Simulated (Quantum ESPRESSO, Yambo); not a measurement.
# ZrSeS (1T monolayer (Janus)): G0W0 with Yambo, start to end, part 3 of 3

Aim: the G0W0 gap of ZrSeS (1T monolayer (Janus)) on PBE, step by step.

Quantum ESPRESSO 7.5 and Yambo 5.3.0; PBE and many-body steps on it, plane waves. Known limits of the many-body steps: not at the basis limit; no spin-orbit coupling.

So far. Step 3 (Bands along the symmetry lines): The gap is 0.756 eV, −0.019 eV from the run before at this level. Step 4 (Empty states on the mesh, 6×6×1 mesh, 84 bands): On this mesh the gap is 0.756 eV.

## (6) Screening and self-energy, 6×6×1 mesh, 84 bands, screening to 74.8 eV

G0W0 replaces the xc potential by the self-energy, built once from these orbitals. Only a window of levels is corrected, while the sums run over the empty bands that the input names.

This step: G0W0 on PBE, plane waves, norm-conserving pseudopotentials.

gw1.in reads:

```
HF_and_locXC
gw0
dyson
ppa
em1d
rim_cut
rim_w
RandQpts= 3000000
RandGvec= 100 RL
CUTGeo= "slab z"
RandGvecW= 9 RL
EXXRLvcs= 104 Ry
VXCRLvcs= 416 Ry
Chimod= "HARTREE"
% BndsRnXp
 1 | 84 |
%
NGsBlkXp= 5.5 Ry
% LongDrXp
 1 | 1 | 0 |
%
% GbndRnge
 1 | 84 |
%
DysSolver= "n"
ExtendOut
PPAPntXp= 27.21138 eV
% QPkrange
 1 | 1 | 20 | 23 |
 4 | 4 | 20 | 23 |
%
```

Launch:

```bash
OMP_NUM_THREADS=1 mpirun -n 4 yambo -F gw1.in -J gw1 -C gw1 > gw1.log
```

Output:

```text
 Yambo, version 5.3.0

 [02] CORE Variables Setup
 =========================

  [... cell, symmetries and grids as in the set-up ...]

  [02.05] Energies & Occupations
  ==============================

  [X] === General ===
  [X] Electronic Temperature                        :  0.000000  0.000000 [eV K]
  [X] Bosonic    Temperature                        :  0.000000  0.000000 [eV K]
  [X] Finite Temperature mode                       : no
  [X] El. density                                   :  0.21578E+24 [cm-3]
  [X] Fermi Level                                   : -0.533677 [eV]

  [X] === Gaps and Widths ===
  [X] Conduction Band Min                           :  0.756325 [eV]
  [X] Valence Band Max                              :  0.000000 [eV]
  [X] Filled Bands                                  :  21
  [X] Empty Bands                                   :   22   84
  [X] Direct Gap                                    :  1.264747 [eV]
  [X] Direct Gap localized at k                     :  1
  [X] Indirect Gap                                  :  0.756325 [eV]
  [X] Indirect Gap between kpts                     :   1   4
  [X] Last valence band width                       :  1.873575 [eV]
  [X] 1st conduction band width                     :  1.207903 [eV]

 [03] Transferred momenta grid and indexing
 ==========================================

 IBZ Q-points                                      :   7
 BZ  Q-points                                      :   36

 K/Q-points units:
 rlu = crystal or reduced units; cc = cartesian coordinates; iku = interal k-units

 Q [1]          [rlu]:  0.000000  0.000000  0.000000
 Q [2]          [rlu]: -0.90732E-17  0.16667       0.0000
 Q [3]          [rlu]: -0.18146E-16  0.33333       0.0000
 Q [4]          [rlu]:  0.27220E-16 -0.50000       0.0000
 Q [5]          [rlu]:  0.166667  0.166667  0.000000
 Q [6]          [rlu]:  0.166667  0.333333  0.000000
 Q [7]          [rlu]:  0.333333  0.333333  0.000000

 [04] Coloumb potential Random Integration (RIM)
 ===============================================

 Performing RIM of v_slab

  [04.01] RIM initialization
  ==========================

  * Diagonal components only detected *

  8 x (sBL volume)        :  0.041965 [a.u.]
  sBZ random points       :  3000000
  Points outside the sBZ  :  24001124
  RL volume               :  0.188844 [a.u.]
  Integrated volume       :  0.188835 [a.u.]

  [04.02] RIM integrals
  =====================

  Gamma point sphere radius             :  0.040088 [a.u.]
  Points outside the sphere             :  2398760
  [Int_sBZ(q=0) 1/q^2]*(Vol_sBZ)^(-1/3) =:  7.546338
                                 should be <:  7.795600

  Summary of Coulomb integrals for non-metallic bands |Q|[au] RIM/Bare

  Q [1] 0.100000E-4 0.968025 * Q [2] 0.170728 1.024959
  Q [5] 0.295709 1.031685 * Q [3] 0.341456 1.027770
  Q [6] 0.451703 1.018638 * Q [4] 0.512183 1.015183
  Q [7] 0.591418 1.011376
  Non-periodic chartesian directions : none
  Optical renormalization            :  30.23562 [au]
  Polarizability dimension           : length

 [05] Coloumb potential CutOffslab
 =================================

 Cut directionsZ
 Slab Cutoff:Z
 Symmetry test passed : yes

 [06] Dipoles
 ============

  [06.01] Setup: observables and procedures
  =========================================

  [WARNING] [x,Vnl] slows the Dipoles computation. To neglect it rename the ns.kb_pp file

 [07] Dynamic Dielectric Matrix (PPA)
 ====================================

 [WR./gw1//ndb.pp]---------------------------------------------------------------
  Brillouin Zone Q/K grids (IBZ/BZ)                :    7   36    7   36
  RL vectors                                       :  27631 [WF]
  Coulomb cutoff potential                         : slab z
  Electronic Temperature                           :  0.000000 [K]
  Bosonic    Temperature                           :  0.000000 [K]
  PPA    diel. fun.  energies                      : Perdew, Burke & Ernzerhof(X)+Perdew, Burke & Ernzerhof(C)
  wavefunctions                                    : Perdew, Burke & Ernzerhof(X)+Perdew, Burke & Ernzerhof(C)
  Global Gauge                                     : length
  X matrix size                                    :   331
  X band range                                     :    1   84
  X e/h energy range                               : -1.000000 -1.000000 [eV]
  X Time ordering                                  : R
  X Hxc Kernel                                     : HARTREE
  X Drude frequency                                :  0.000000  0.000000
  X poles                                          :  100.0000 [o/o]
  RL vectors in the sum                            :  27631
  [r,Vnl] included                                 : yes
  Field direction                                  :  0.707107E-5  0.707107E-5   0.00000
  BZ energy Double Grid                            : no
  BZ energy DbGd points                            : 0
  BZ Q point size factor                           : -1.000000
  X Optical Averaged directions                    : none

 [08] Local Exchange-Correlation + Non-Local Fock
 ================================================

 [VXC] Plane waves :  188069
 [EXS] Plane waves :  23619

 QP @ state[ 1 ] K range:  1  1
 QP @ state[ 1 ] b range:  20  23
 QP @ state[ 2 ] K range:   4   4
 QP @ state[ 2 ] b range:  20  23

 [xc] Functional : Perdew, Burke & Ernzerhof(X)+Perdew, Burke & Ernzerhof(C)
 [xc] LIBXC used to calculate xc functional
  PP Number of Atomic Species                      :  3
  NLCC RL compoments                               :  188069
  PP Number of Atomic Species                      :  3
  NLCC RL compoments                               :  188069

 [xc] E_xc :  -33.42293 [Ha]
      E_xc :  -66.84586 [Ry]

  Local XC kind (lXC) : Perdew, Burke & Ernzerhof(X)+Perdew, Burke & Ernzerhof(C)
  Non-Local XC kind (nlXC) : Hartree-Fock

  Corrections @ K [1] :  [eV]
 <20|nlXC|20> = -16.17887  0.86875E-17 <20|lXC|20> = -14.29774  0.37763E-15
 <21|nlXC|21> = -16.17885  0.39249E-17 <21|lXC|21> = -14.29773  0.37763E-15
 <22|nlXC|22> = -8.657900 -0.55314E-17 <22|lXC|22> = -13.95976  0.18882E-15
 <23|nlXC|23> = -8.657902  0.22196E-17 <23|lXC|23> = -13.95977 -0.18882E-15

  Corrections @ K [4] :  [eV]
 <20|nlXC|20> = -15.98043 -0.12854E-16 <20|lXC|20> = -13.12699 -0.18882E-15
 <21|nlXC|21> = -16.25835  0.17775E-17 <21|lXC|21> = -13.78068  0.82607E-16
 <22|nlXC|22> = -8.492900  0.19797E-17 <22|lXC|22> = -13.00988  0.000000
 <23|nlXC|23> = -8.659536  0.61529E-18 <23|lXC|23> = -15.21560  0.37763E-15

 [09] Dyson equation: Newton solver
 ==================================

  [09.01] RIM-W interpolation
  ===========================

  [WARNING] RIM-W works only for 2D semiconductors with slab cutoff
  Found compatible q grid: 2D
  q_min[ 1 ]:  0.16667      0.57754E-11   0.0000     [rlu]
   0.166667  0.083333  0.000000 [iku]
  q_min[ 2 ]:  0.90732E-17  0.16667       0.0000     [rlu]
  -0.10270E-10  0.16667       0.0000     [iku]
  G-vectors :   9
  G-vectors loaded:   63
  Number of interpolated frequencies:  2

  Evaluating coefficients q = 0
  Evaluating coefficients q = 0

  [09.02] RIM-W integrals
  =======================

  8 x (sBL volume)        :  0.041965 [a.u.]
  sBZ random points       :  3000000
  Points outside the sBZ  :  24001124
  RL volume               :  0.188844 [a.u.]
  Integrated volume       :  0.188835 [a.u.]

  [09.03] RIM integrals
  =====================

  Comparison between head Wc = W - v averages: < Wc > [au] RIM-W/RIM

   < -Wc [Q = 1] > 0.372735E-1 0.612559E-4 * < -Wc [Q = 2] > 0.004989 0.004809
   < -Wc [Q = 3] > 0.901970E-3 0.883923E-3 * < -Wc [Q = 4] > 0.308483E-3 0.305319E-3
   < -Wc [Q = 5] > 0.001312 0.001281 * < -Wc [Q = 6] > 0.433585E-3 0.428591E-3
   < -Wc [Q = 7] > 0.208107E-3 0.206685E-3

  Comparison between head Wc = W - v averages: < Wc > [au] RIM-W/RIM

   < -Wc [G = 1,G`=0] > 0.372735E-1 0.612559E-4 * < -Wc [G = 2,G`=0] >-0.002103 0.000000
   < -Wc [G = 3,G`=0] >-0.002104 0.000000 * < -Wc [G = 4,G`=0] > 0.317549E-4  0.00000
   < -Wc [G = 5,G`=0] > 0.317735E-4  0.00000 * < -Wc [G = 6,G`=0] > 0.127286E-3  0.00000
   < -Wc [G = 7,G`=0] > 0.127254E-3  0.00000 * < -Wc [G = 8,G`=0] >-0.308530E-4  0.00000
   < -Wc [G = 9,G`=0] >-0.308473E-4  0.00000

 [10] G0W0 (W PPA)
 =================

 [  GW  ] Bands range     :    1   84
 [GW/PPA] G damping       :  0.100000 [eV]

 QP @ state[ 1 ] K range:  1  1
 QP @ state[ 1 ] b range:  20  23
 QP @ state[ 2 ] K range:   4   4
 QP @ state[ 2 ] b range:  20  23

  Sc/G bands                                       :    1   84
  Sc/G damping                                     :  0.100000 ev
  Sc bands terminator                              : no
  Sx RL components                                 :  23619

  QP @ state[ 1 ] K range                          :  1  1
  QP @ state[ 1 ] b range                          :  20  23
  QP @ state[ 2 ] K range                          :   4   4
  QP @ state[ 2 ] b range                          :  20  23
  GF energies kind                                 : Perdew, Burke & Ernzerhof(X)+Perdew, Burke & Ernzerhof(C)
  GF WF`s kind                                     : Perdew, Burke & Ernzerhof(X)+Perdew, Burke & Ernzerhof(C)
  Xs energies kind                                 : Perdew, Burke & Ernzerhof(X)+Perdew, Burke & Ernzerhof(C)
  Xs WF`s kind                                     : Perdew, Burke & Ernzerhof(X)+Perdew, Burke & Ernzerhof(C)

 [14] Game Over & Game summary
```

This step gave:

* G0W0 gap on the points computed: 1.891 eV
* starting gap on the mesh: 0.7563 eV
* k of the valence top: 0, 0, 0
* k of the conduction bottom: 0, -0.5, 0
* least direct G0W0 gap on the computed points: 2.595 eV
* Z at the valence top: 0.7410
* Z at the conduction bottom: 0.7395

The gap on the mesh goes from 0.76 eV to 1.89 eV, a correction of +1.13 eV.

Limits: finite bands, cutoff and mesh; no spin-orbit coupling. v1 is the top filled band, c1 the lowest empty one. Levels before and after the correction, in eV, zero at the valence-band top of each column:

```tsv
	conduction bottom	valence top
Kohn-Sham	0.76	0.00
G0W0	1.89	0.00
```

```tsv
	level	energy (eV)
Kohn-Sham	Γ v2-v1	0.000
Kohn-Sham	Γ c1-c2	1.265
Kohn-Sham	(0 -0.5 0) v2	-1.418
Kohn-Sham	(0 -0.5 0) v1	-1.012
Kohn-Sham	(0 -0.5 0) c1	0.756
Kohn-Sham	(0 -0.5 0) c2	2.813
G0W0	Γ v2-v1	0.000
G0W0	Γ c1-c2	2.595
G0W0	(0 -0.5 0) v2	-1.681
G0W0	(0 -0.5 0) v1	-1.147
G0W0	(0 -0.5 0) c1	1.891
G0W0	(0 -0.5 0) c2	4.373
```

## (7) Where the time went

Times are wall times on the hardware named with each run, good to a factor of about two.

```tsv
step	time	memory (GiB)
ground state	50 s	0.87
bands along the symmetry lines	26 s	0.66
empty states on the mesh	38 s	1.1
```

## (8) Outcome

```json
{
 "PBE gap": "0.76 eV, indirect",
 "G0W0 gap on the mesh": "1.89 eV",
 "GW settings": "6×6×1 mesh, 84 bands, screening to 74.8 eV, Godby-Needs plasmon pole",
 "known limits": "not at the basis limit; no spin-orbit coupling"
}
```

In words: G0W0 moves the gap on the mesh from 0.76 eV to 1.89 eV (+1.13 eV), with Z of 0.74 and 0.74 at the edges. Only 2 of the mesh's irreducible points were corrected, so a valley elsewhere could overtake. The dearest step here is «screening and self-energy». Bands and cutoff are finite, so the gap is not at the basis limit. The miss can reach some tenths of an eV and take either sign; the mesh is an error of its own. In the G0W0 run levels were corrected at 2 k points alone, so a gap called «on the mesh» is the least over those, and an edge elsewhere would be missed. The many-body steps are scalar-relativistic: spin-orbit coupling is not in them.

[Paths, hosts, dates, memory and timing lines, banners, echoed tables and standing remarks are left out of the program output.]

[Logs are printed without paths, hosts, clocks, repeated set-up lines and the standing remarks that a program may print on its own settings, such as how far it seeks lower states.]

[Runs of the session that timed out or met a known fault of the program may be left out.]

[Hosts, paths, dates, database ids (printed as entryN), source tags and the programs' standing remarks are cut or masked in the printed files.]
